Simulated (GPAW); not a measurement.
## LiMg (P-6m2): the Li K absorption edge

What does one-electron theory with a core hole give for the Li K edge of LiMg (P-6m2)?

Method: X-ray absorption from dipole matrix elements to empty bands, plane-wave PAW LDA, in GPAW 26.7.0.

**1. Starting point**

Symmetry: P-6m2, No. 187, hexagonal system. The conventional cell has a = 3.108 Å, b = 3.108 Å, c = 5.025 Å, α = 90.00°, β = 90.00°, γ = 120.00°. Nearest to Mg lie 6 Li at 3.09 Å and 6 Mg at 3.11 Å. Nearest to Li lie 6 Mg at 3.09 Å and 6 Li at 3.11 Å. Farther neighbours are not listed.

Structure file:

```xyz
2
Lattice="3.1085 0.0000 0.0000 -1.5542 2.6920 0.0000 0.0000 0.0000 5.0255" Properties=species:S:1:pos:R:3 pbc="T T T"
Mg    1.5542    0.8973    2.5127
Li    0.0000    0.0000    0.0000
```

**2. Ground state of the crystal**

The ground state comes first: it tells whether the system has a gap, which decides how the excited electron is treated.

Contents of scf.py:

```python
import numpy as np
from ase import Atoms
from ase.parallel import parprint, paropen
from gpaw import GPAW, PW, FermiDirac, Mixer, MixerDif, setup_paths
from gpaw.test import gen
setup_paths.insert(0, '.')
gen('Li', name='nch1s', xcname='LDA', corehole=(1, 0, 0), write_xml=True)
from gpaw.mpi import world
world.barrier()

atoms = Atoms('MgLi',
    cell=[[3.10849752, 0, 0],
     [-1.55424876, 2.69203782, 0],
     [0, 0, 5.02546768]],
    scaled_positions=[[0.66666667, 0.33333333, 0.5],
     [0, 0, 0]],
    pbc=True)
atoms.calc = calc = GPAW(legacy_gpaw=True, mode=PW(500), xc='LDA', setups={1: 'nch1s'},
    kpts={'size': (9, 9, 5), 'gamma': True}, occupations=FermiDirac(0.05),
    charge=0, mixer=Mixer(0.1, 5, 50), maxiter=150,
    convergence={'density': 0.0001}, txt='scf.txt')
energy = atoms.get_potential_energy() + calc.get_reference_energy()
ef = calc.get_fermi_level()
out = dict(energy=energy, fermi=ef, forces=atoms.get_forces().tolist())
parprint(f'all-electron energy {energy:.4f} eV, Fermi level {ef:.4f} eV')
ev = np.array([[calc.get_eigenvalues(k, s) for k in range(len(calc.get_ibz_k_points()))] for s in range(calc.get_number_of_spins())])
out['homo'], out['lumo'], out['counts'] = ev[ev < ef].max(), ev[ev > ef].min(), sorted(set((ev < ef).sum((0, 2)).tolist()))
out['filled'] = (ev[:, 0] < ef).sum(1).tolist()
import json
with paropen('out.json', 'w') as f:
    json.dump(out, f)
```

The run is started by

```bash
OMP_NUM_THREADS=1 mpirun -n 4 gpaw python scf.py
```

Numbers of over 12 decimals in the logs are rounded to 6 here.

What it wrote:

```text
Input parameters:
  convergence: {density: 0.0001}
  kpts: {gamma: True,
         size: (9, 9, 5)}
  maxiter: 150
  mixer: {backend: pulay,
          beta: 0.1,
          method: separate,
          nmaxold: 5,
          weight: 50}
  mode: {ecut: 500.0,
         name: pw}
  occupations: {fixmagmom: False,
                name: fermi-dirac,
                width: 0.05}
  setups: {1: nch1s}

Initialize ...

[... PAW data sets ...]

Reference energy: -5626.838821  # eV

Spin-paired calculation

[... convergence settings ...]
Symmetries present (total): 12
  [... symmetry matrices ...]

405 k-points: 9 x 9 x 5 Monkhorst-Pack grid
36 k-points in the irreducible part of the Brillouin zone
       k-points in crystal coordinates                weights
   0:     0.00000000    0.00000000    0.00000000          1/405
   1:     0.00000000    0.00000000    0.20000000          2/405
   2:     0.00000000    0.00000000    0.40000000          2/405
   3:     0.11111111    0.00000000    0.00000000          6/405
   4:     0.11111111    0.00000000    0.20000000         12/405
   5:     0.11111111    0.00000000    0.40000000         12/405
   6:     0.22222222   -0.11111111    0.00000000          6/405
   7:     0.22222222   -0.11111111    0.20000000         12/405
   8:     0.22222222   -0.11111111    0.40000000         12/405
   9:     0.22222222    0.00000000    0.00000000          6/405
          ...
  35:     0.44444444    0.44444444    0.40000000         12/405

Wave functions: Plane wave expansion
  Cutoff energy: 500.000 eV
  Number of coefficients (min, max): 1050, 1092
  Pulay-stress correction: 0.000000 eV/Ang^3 (de/decut=0.000000)
  Using FFTW library
  Wavefunction extrapolation:
    Improved wavefunction reuse through dual PAW basis

Occupation numbers: Fermi-Dirac:
  width: 0.0500  # eV

Eigensolver
   Davidson(niter=2)

Densities:
  Coarse grid: 18*18*27 grid
  Fine grid: 36*36*54 grid
  Total Charge: 0.000000

Density mixing:
  Method: separate
  Backend: pulay
  Linear mixing parameter: 0.1
  old densities: 5
  Width of damping distribution: 1.1
  Damping of long wavelength oscillations: 50

[... Hamiltonian set-up ...]
Number of atoms: 2
Number of atomic orbitals: 12
Number of bands in calculation: 11
Number of valence electrons: 11
Bands to converge: occupied

... initialized

Initializing position-dependent things.

Density initialized from atomic densities
Creating initial wave functions:
  11 bands from LCAO basis set

            Mg

       Li

Atomic positions and initial magnetic moments

Positions:
   0 Mg     1.554249    0.897346    2.512734    ( 0.0000,  0.0000,  0.0000)
   1 Li     0.000000    0.000000    0.000000    ( 0.0000,  0.0000,  0.0000)

Unit cell:
           periodic     x           y           z      points  spacing
  1. axis:    yes    3.108498    0.000000    0.000000    18     0.1496
  2. axis:    yes   -1.554249    2.692038    0.000000    18     0.1496
  3. axis:    yes    0.000000    0.000000    5.025468    27     0.1861

  Lengths:   3.108498   3.108498   5.025468
  Angles:   90.000000  90.000000 120.000000

Effective grid spacing dv^(1/3) = 0.1688

iter:   1    -4.163330
iter:   2    -4.107390   -0.85  -1.27
iter:   3    -4.019666   -1.46  -1.38
iter:   4    -4.021945   -2.12  -1.72
iter:   5    -4.015601   -3.00  -1.82
iter:   6    -4.015385   -4.25  -2.60
iter:   7    -4.015150c  -4.74  -2.80
iter:   8    -4.015137c  -6.08  -3.46
iter:   9    -4.015136c  -6.52  -3.76
iter:  10    -4.015136c  -7.78c -4.46c

Converged after 10 iterations.

Dipole moment: (1.617888, -0.934088, -0.000000) |e|*Ang

Energy contributions relative to reference atoms: (reference = -5626.838821)

Kinetic:         +0.149396
Potential:       +1.279941
External:        +0.000000
XC:              -5.365163
Entropy (-ST):   -0.007002
Local:           -0.075809
SIC:             +0.000000
--------------------------
Free energy:     -4.018637
Extrapolated:    -4.015136

Showing only first 2 kpts
 Kpt  Band  Eigenvalues  Occupancy
  0     3    -40.84609    2.00000
  0     4     -3.79852    2.00000
  0     5      1.12000    2.00000
  0     6      3.12888    0.00000

  1     3    -40.84607    2.00000
  1     4     -3.66624    2.00000
  1     5      0.14005    2.00000
  1     6      4.58044    0.00000

Fermi level: 1.88882

No gap
No difference between direct/indirect transitions

Forces in eV/Ang:
  0 Mg   -0.00000    0.00000    0.00000
  1 Li    0.00000    0.00000    0.00000
Scalar-relativistic atomic LDA calculation for Li (Lithium, Z=3)
Core hole in 1s state (1s occupation: 2.0)
300 radial gridpoints.
|------------------------------------------------|
|------------------------------------------------|
[... the atom generator's iteration count ...]

Energy contributions:
-------------------------
Kinetic:       +7.239206
XC:            -1.652020
Potential:    -12.922674
-------------------------
Total:         -7.335488

state      eigenvalue         ekin         rmax
-----------------------------------------------
1s^2.0 :    -1.878344     3.502985        0.365
2s^1.0 :    -0.105610     0.233235        3.124
2p^0.0 :    -0.041382     0.137004        3.898
-----------------------------------------------
(units: Bohr and Hartree)

Generating PAW setup
Kinetic energy of the core from tauc = 7.006868
Cutoffs:
rc(s)=2.000
rc(p)=2.000
rc(d)=2.000
rc(vbar)=1.800
rc(comp)=2.000
rc(nct)=2.000

Kinetic energy of the core states: 7.005971
Charge: 0.0
Core electrons: 2.0
Valence electrons: 1.0
Pseudo-core charge: 0.168869
Shape function alpha=2.500
Pseudo-electron charge 1.164086
state    eigenvalue         norm
--------------------------------
2s(1) :    -0.105610     0.995217
*s    :     0.894390
2p(0) :    -0.041382     0.995581
*p    :     0.958618
*d    :     0.000000
--------------------------------

Diagonalizing with gridspacing h=0.050

state   all-electron     PAW
-------------------------------
2s:      -0.105610    -0.105589
2p:      -0.041382    -0.041286
*d:                    0.026692
*f:                    0.061621
-------------------------------
all-electron energy -5630.8540 eV, Fermi level 1.8888 eV
```

Wall time 5.1 s (4 MPI ranks of Arm Neoverse V1, shared host); peak memory 0.16 GiB; 20 s of CPU time.

The mesh shows no gap, so the system is treated as a metal and the core electron is put at the Fermi level (neutral cell).

**3. Spectrum without a core hole, Li atom 2**

Without a hole the spectrum is the empty density of states of the right symmetry on the absorber, weighted by matrix elements. It needs only the small cell and serves as the baseline. The data set with a hole of occupation 0 only carries the core orbital.

The absorber has 6 Mg at 3.09 Å and 6 Li at 3.11 Å (anticuboctahedral, as in hcp, site symmetry -6m2).

Contents of xas.py:

```python
import numpy as np
from ase import Atoms
from ase.parallel import parprint, paropen
from gpaw import GPAW, PW, FermiDirac, Mixer, MixerDif, setup_paths
from gpaw.test import gen
setup_paths.insert(0, '.')
gen('Li', name='nch1s', xcname='LDA', corehole=(1, 0, 0), write_xml=True)
from gpaw.mpi import world
world.barrier()

atoms = Atoms('MgLi',
    cell=[[3.10849752, 0, 0],
     [-1.55424876, 2.69203782, 0],
     [0, 0, 5.02546768]],
    scaled_positions=[[0.66666667, 0.33333333, 0.5],
     [0, 0, 0]],
    pbc=True)
atoms.calc = calc = GPAW(legacy_gpaw=True, mode=PW(500), xc='LDA', setups={1: 'nch1s'},
    kpts={'size': (13, 13, 7), 'gamma': True}, occupations=FermiDirac(0.1),
    charge=0, mixer=Mixer(0.1, 5, 50), maxiter=150,
    convergence={'density': 0.0001}, txt='scf.txt')
energy = atoms.get_potential_energy() + calc.get_reference_energy()
ef = calc.get_fermi_level()
out = dict(energy=energy, fermi=ef, forces=atoms.get_forces().tolist())
parprint(f'all-electron energy {energy:.4f} eV, Fermi level {ef:.4f} eV')
ev = np.array([[calc.get_eigenvalues(k, s) for k in range(len(calc.get_ibz_k_points()))] for s in range(calc.get_number_of_spins())])
out['homo'], out['lumo'], out['counts'] = ev[ev < ef].max(), ev[ev > ef].min(), sorted(set((ev < ef).sum((0, 2)).tolist()))
out['filled'] = (ev[:, 0] < ef).sum(1).tolist()

from ase.units import Ha
from gpaw.xas import dipole_matrix_elements
nb = int(calc.get_number_of_electrons() / 2) + 28
top = nb
nscf = calc.fixed_density(kpts={'size': (7, 7, 4), 'gamma': True},
    convergence={'eigenstates': 1.0}, txt='nscf.txt')
nscf.diagonalize_full_hamiltonian(nbands=nb)
cell = atoms.cell.array
ops = [cell.T @ U.T @ np.linalg.inv(cell.T) for U in nscf.wfs.kd.symmetry.op_scc]
E = np.arange(-25, 34, 0.1)
fwhm = np.interp(E, [4, 25], [0.9, 3.5])
Y, X, zero, highest = 0, 0, 1e9, 1e9
for spin in range(nscf.get_number_of_spins()):
    wfs = nscf.wfs
    A = dipole_matrix_elements(wfs.setups[1])
    eps = np.zeros((wfs.kd.nibzkpts, nb))
    d = np.zeros((3, A.shape[1], wfs.kd.nibzkpts, nb), complex)
    for kpt in wfs.kpt_u:
        if kpt.s == spin and 1 in kpt.P_ani:
            eps[kpt.k] = kpt.eps_n * Ha
            d[:, :, kpt.k] = (kpt.weight * wfs.nspins / 2) ** 0.5 * np.inner(A, kpt.P_ani[1])
    world.sum(eps)
    world.sum(d)
    T = np.einsum('amkn,bmkn->abkn', d, d.conj()).real
    T = sum(np.einsum('ai,ijkn,bj->abkn', R, T, R) for R in ops) / len(ops)
    empty = eps > ef
    zero, highest = min(zero, eps[empty].min()), min(highest, eps[:, top - 1].min())
    lines = [(eps, T, empty)] if spin == 0 else lines + [(eps, T, empty)]
for eps, T, empty in lines:
    f = np.einsum('aakn->akn', T).reshape(3, -1)
    x = eps.ravel() - zero
    w = np.interp(x, E, fwhm) / 2.35482
    g = np.exp(-0.5 * ((E[:, None] - x) / w) ** 2) / (w * (2 * np.pi) ** 0.5)
    Y = Y + (f * empty.ravel()) @ g.T
    X = X + (f * ~empty.ravel()) @ g.T
out.update(E=E.round(2).tolist(), xas=Y.tolist(), xes=X.tolist(), zero=zero, valid=highest - zero, nk=len(eps), nb=nb)
for i in range(0, len(E), 10):
    parprint(f'{E[i]:7.2f}', *(f'{v:10.3e}' for v in Y[:, i]))
import json
with paropen('out.json', 'w') as f:
    json.dump(out, f)
```

The run is started by

```bash
OMP_NUM_THREADS=1 mpirun -n 4 gpaw python xas.py
```

What it wrote:

```text
Input parameters:
  convergence: {density: 0.0001}
  kpts: {gamma: True,
         size: (13, 13, 7)}
  maxiter: 150
  mixer: {backend: pulay,
          beta: 0.1,
          method: separate,
          nmaxold: 5,
          weight: 50}
  mode: {ecut: 500.0,
         name: pw}
  occupations: {fixmagmom: False,
                name: fermi-dirac,
                width: 0.1}
  setups: {1: nch1s}

Initialize ...

[...]
*p    :     0.958618
*d    :     0.000000
--------------------------------

Diagonalizing with gridspacing h=0.050

state   all-electron     PAW
-------------------------------
2s:      -0.105610    -0.105589
2p:      -0.041382    -0.041286
*d:                    0.026692
*f:                    0.061621
-------------------------------
all-electron energy -5630.8326 eV, Fermi level 1.9249 eV
[...]
32.00  2.282e-03  2.282e-03  2.303e-03
  33.00  2.094e-03  2.094e-03  2.383e-03
[key lines of the parts left out:]
Converged after 10 iterations.
Dipole moment: (1.621616, -0.936241, -0.000000) |e|*Ang
Free energy:     -4.010217
Fermi level: 1.92487
```

Elapsed: 27 s, on 4 MPI ranks; peak memory 0.3 GiB.

The Li K spectrum, Li atom 2, no core hole (energy from the lowest empty level; intensity scaled to a mean of 1 over the first 20 eV; polarised curves are means over the symmetry-equivalent atoms):

```
E (eV)  isotropic  ε ⊥ c  ε ∥ c
  -2.0       0.00   0.00   0.00
  -1.5       0.00   0.00   0.00
  -1.0       0.01   0.01   0.01
  -0.5       0.16   0.17   0.15
   0.0       0.51   0.52   0.48
   0.5       0.46   0.48   0.43
   1.0       0.39   0.44   0.29
   1.5       0.54   0.59   0.42
   2.0       0.46   0.47   0.43
   2.5       0.44   0.43   0.46
   3.0       0.57   0.47   0.75
   3.5       0.75   0.56   1.14
   4.0       0.73   0.68   0.84
   4.5       0.86   0.91   0.75
   5.0       0.94   0.98   0.86
   5.5       0.68   0.67   0.70
   6.0       0.58   0.50   0.73
   6.5       0.77   0.76   0.78
   7.0       0.94   1.04   0.75
   7.5       0.99   1.14   0.71
   8.0       1.09   1.26   0.77
   8.5       1.24   1.36   0.99
   9.0       1.28   1.35   1.13
   9.5       1.35   1.39   1.28
  10.0       1.59   1.56   1.66
  10.5       1.80   1.73   1.94
  11.0       1.73   1.70   1.79
  11.5       1.47   1.50   1.42
  12.0       1.25   1.31   1.13
  12.5       1.18   1.25   1.03
  13.0       1.20   1.26   1.07
  13.5       1.22   1.26   1.15
  14.0       1.23   1.24   1.23
  14.5       1.22   1.19   1.27
  15.0       1.17   1.12   1.27
  15.5       1.11   1.03   1.27
  16.0       1.08   0.96   1.31
  16.5       1.10   0.95   1.41
  17.0       1.13   0.95   1.49
  17.5       1.13   0.94   1.50
  18.0       1.07   0.90   1.41
  18.5       0.97   0.83   1.26
  19.0       0.86   0.76   1.06
  19.5       0.75   0.70   0.85
  20.0       0.66   0.66   0.67
  20.5       0.60   0.64   0.53
  21.0       0.57   0.64   0.44
  21.5       0.55   0.63   0.38
  22.0       0.53   0.62   0.35
  22.5       0.52   0.61   0.35
  23.0       0.52   0.60   0.36
  23.5       0.52   0.59   0.38
  24.0       0.53   0.59   0.40
  24.5       0.54   0.59   0.42
  25.0       0.55   0.60   0.44
  25.5       0.56   0.62   0.45
  26.0       0.58   0.64   0.46
  26.5       0.60   0.66   0.48
  27.0       0.62   0.68   0.50
  27.5       0.64   0.70   0.51
  28.0       0.65   0.72   0.53
  28.5       0.66   0.72   0.55
  29.0       0.66   0.71   0.56
  29.5       0.65   0.69   0.57
  30.0       0.64   0.67   0.58
  30.5       0.62   0.64   0.58
  31.0       0.60   0.62   0.58
  31.5       0.59   0.59   0.58
```

Main maxima below 24 eV (height): 0.2 eV (0.55), 3.7 eV (0.78), 4.9 eV (0.96), 10.6 eV (1.81), 14.0 eV (1.23) and 17.2 eV (1.13). A K edge sees empty p states on the absorber.

The same matrix elements for filled bands give the Li K emission of Li atom 2 (ground-state approximation; energy from the lowest empty level, largest value 1):

```
E (eV)  emission
-24.00      0.00
-23.25      0.00
-22.50      0.00
-21.75      0.00
-21.00      0.00
-20.25      0.00
-19.50      0.00
-18.75      0.00
-18.00      0.00
-17.25      0.00
-16.50      0.00
-15.75      0.00
-15.00      0.00
-14.25      0.00
-13.50      0.00
-12.75      0.00
-12.00      0.00
-11.25      0.00
-10.50      0.00
 -9.75      0.00
 -9.00      0.00
 -8.25      0.00
 -7.50      0.00
 -6.75      0.00
 -6.00      0.01
 -5.25      0.07
 -4.50      0.13
 -3.75      0.11
 -3.00      0.25
 -2.25      0.36
 -1.50      0.57
 -0.75      0.96
  0.00      0.19
  0.75      0.00
  1.50      0.00
  2.25      0.00
  3.00      0.00
```

Emission maxima: -0.8 eV (1.00).

**4. Reference energy of the supercell**

The photon energy needs a difference of total energies, so the cell and mesh of the coming hole run are first run without a hole.

Changes to scf.py since step 2:

```diff
@@ -10,11 +10,25 @@
 
-atoms = Atoms('MgLi',
-    cell=[[3.10849752, 0, 0],
-     [-1.55424876, 2.69203782, 0],
-     [0, 0, 5.02546768]],
-    scaled_positions=[[0.66666667, 0.33333333, 0.5],
-     [0, 0, 0]],
+atoms = Atoms('Mg8Li8',
+    cell=[[-4.66274628, -2.69203782, -5.02546768],
+     [4.66274628, 2.69203782, -5.02546768],
+     [3.10849752, -5.38407564, 5.02546768]],
+    scaled_positions=[[0.58333333, 0.91666667, 0],
+     [0.83333333, 0.16666667, 0.5],
+     [0.08333333, 0.41666667, 0],
+     [0.33333333, 0.66666667, 0.5],
+     [0.70833333, 0.54166667, 0.75],
+     [0.95833333, 0.79166667, 0.25],
+     [0.20833333, 0.04166667, 0.75],
+     [0.45833333, 0.29166667, 0.25],
+     [0, 0, 0],
+     [0.25, 0.25, 0.5],
+     [0.5, 0.5, 0],
+     [0.75, 0.75, 0.5],
+     [0.125, 0.625, 0.75],
+     [0.375, 0.875, 0.25],
+     [0.625, 0.125, 0.75],
+     [0.875, 0.375, 0.25]],
     pbc=True)
-atoms.calc = calc = GPAW(legacy_gpaw=True, mode=PW(500), xc='LDA', setups={1: 'nch1s'},
-    kpts={'size': (9, 9, 5), 'gamma': True}, occupations=FermiDirac(0.05),
+atoms.calc = calc = GPAW(legacy_gpaw=True, mode=PW(500), xc='LDA', setups={8: 'nch1s'},
+    kpts={'size': (3, 3, 3), 'gamma': True}, occupations=FermiDirac(0.1),
     charge=0, mixer=Mixer(0.1, 5, 50), maxiter=150,
```

The run is started by

```bash
OMP_NUM_THREADS=1 mpirun -n 4 gpaw python scf.py
```

What it wrote:

```text
Input parameters:
  convergence: {density: 0.0001}
  kpts: {gamma: True,
         size: (3, 3, 3)}
  maxiter: 150
  mixer: {backend: pulay,
          beta: 0.1,
          method: separate,
          nmaxold: 5,
          weight: 50}
  mode: {ecut: 500.0,
         name: pw}
  occupations: {fixmagmom: False,
                name: fermi-dirac,
                width: 0.1}
  setups: {8: nch1s}

Initialize ...

[...]
warnings.warn(
<dir> UserWarning: Using symmetrized grid: (42,42,42).

  warnings.warn('Using symmetrized grid: ({},{},{}).\n'.format(*N_c))
<dir> UserWarning: Using symmetrized grid: (42,42,42).

  warnings.warn('Using symmetrized grid: ({},{},{}).\n'.format(*N_c))
<dir> UserWarning: Using symmetrized grid: (42,42,42).

  warnings.warn('Using symmetrized grid: ({},{},{}).\n'.format(*N_c))
all-electron energy -45046.6791 eV, Fermi level 1.9498 eV
[key lines of the parts left out:]
Converged after 15 iterations.
Dipole moment: (-1.458623, -0.842137, -0.000000) |e|*Ang
Free energy:    -32.081012
Fermi level: 1.94984
```

It took 34 s on 4 MPI ranks; peak memory 0.36 GiB.

Reference energy: -45046.679 eV with the cores included.

(Part 1 of 3 ends here.)

[Banner, clock and machine lines of the logs are left out without a mark of their own.]

[Logs are printed without paths, hosts, clocks, repeated set-up lines and the standing remarks that a program may print on its own settings, such as how far it seeks lower states.]

[Hosts, paths, dates, database ids (printed as entryN), source tags and the programs' standing remarks are cut or masked in the printed files.]

[Lists of maxima count a maximum above −3 eV only where it reaches 4 % of the highest in the window and stands out from its surroundings by 2 % of it (1.5 % where it reaches 55 %); shoulders and weaker maxima are passed over, and of the rest the first, up to two pre-edge ones and the few strongest are named.]
